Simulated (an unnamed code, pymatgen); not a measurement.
# What cell gives these lines?

A single-phase powder gives the lines below with neutrons of λ = 1 Å. It contains Pb and Zn. Its calculated density is 8.55 g/cm³.

Simulated with pymatgen: kinematic powder neutron diffraction, constant wavelength, bound coherent scattering lengths of natural elements, Lorentz factor 1/(sin² θ cos θ), nuclear scattering alone; isotropic B of 0.77 Å² (Pb) and 1.23 Å² (Zn). Listed are all lines between 0° and 70°.

| 2θ (°) | I |
| --- | --- |
| 14.648 | 3.8 |
| 16.930 | 2.1 |
| 24.031 | 100.0 |
| 28.258 | 3.2 |
| 29.543 | 1.0 |
| 34.244 | 23.3 |
| 37.425 | 1.9 |
| 38.435 | 1.8 |
| 42.270 | 58.2 |
| 44.970 | 1.8 |
| 49.209 | 20.4 |
| 51.625 | 2.1 |
| 52.413 | 1.2 |
| 55.484 | 30.6 |
| 57.715 | 0.8 |
| 58.447 | 0.8 |
| 61.317 | 8.0 |
| 63.419 | 1.4 |
| 64.112 | 0.7 |
| 66.841 | 38.6 |
| 68.852 | 1.9 |

**Task.** Index the lines, give the cell and say what the absences tell of the space group.

Take 1/d² = (2 sin θ/λ)² for each line. The values are whole multiples N of one number, 0.021668 Å⁻², so the metric is cubic with N = h² + k² + l².

| 2θ (°) | 1/d² (Å⁻²) | N | hkl | a = d√N (Å) |
| --- | --- | --- | --- | --- |
| 14.648 | 0.06500 | 3 | 111 | 6.7934 |
| 16.930 | 0.08668 | 4 | 200 | 6.7932 |
| 24.031 | 0.17335 | 8 | 220 | 6.7933 |
| 28.258 | 0.23835 | 11 | 311 | 6.7934 |
| 29.543 | 0.26003 | 12 | 222 | 6.7933 |
| 34.244 | 0.34670 | 16 | 400 | 6.7933 |
| 37.425 | 0.41170 | 19 | 331 | 6.7934 |
| 38.435 | 0.43337 | 20 | 420 | 6.7934 |
| 42.270 | 0.52003 | 24 | 422 | 6.7934 |
| 44.970 | 0.58505 | 27 | 511, 333 | 6.7934 |
| 49.209 | 0.69340 | 32 | 440 | 6.7934 |
| 51.625 | 0.75839 | 35 | 531 | 6.7934 |
| 52.413 | 0.78007 | 36 | 442, 600 | 6.7934 |
| 55.484 | 0.86673 | 40 | 620 | 6.7934 |
| 57.715 | 0.93174 | 43 | 533 | 6.7934 |
| 58.447 | 0.95343 | 44 | 622 | 6.7933 |
| 61.317 | 1.04007 | 48 | 444 | 6.7934 |
| 63.419 | 1.10507 | 51 | 711, 551 | 6.7934 |
| 64.112 | 1.12677 | 52 | 640 | 6.7933 |
| 66.841 | 1.21343 | 56 | 642 | 6.7934 |
| 68.852 | 1.27844 | 59 | 731, 553 | 6.7934 |

Cell: a = 6.7934 Å; volume 313.5 Å³.

All indices obey h, k, l all odd or all even, so the lattice is face-centred (F). The space group sets no further condition on zones or rows. Absences alone leave F23, Fm-3, F432, F-43m and Fm-3m; intensities must choose among them.

The cell's mass is ρV/1.6605 = 1614 u, which 4 × Zn3Pb (403.43 u each) matches.

Structure used (Zn3Pb, Fm-3m (no. 225)):

| site | atom | x | y | z |
| --- | --- | --- | --- | --- |
| 4a | Pb | 0 | 0 | 0 |
| 4b | Zn | 1/2 | 0 | 0 |
| 8c | Zn | 1/4 | 1/4 | 3/4 |

The structure is made up (other elements in a known structure type) and was relaxed with DFT (r2SCAN) in that symmetry; it need not be stable.

Wall times of the underlying runs (Zn3Pb), all on 4 threads of AMD EPYC 7R13 (Zen 3), shared host:

| program | run | level | atoms | k-mesh | cutoff | wall time |
| --- | --- | --- | --- | --- | --- | --- |
| pymatgen | neutron powder pattern | – | – | – | – | 1.6 s |
| unnamed code | cell relaxation | r2SCAN | 4 | 7×7×7 | 500 eV | 4.2 s |

[A formula made up here can match a known compound.]
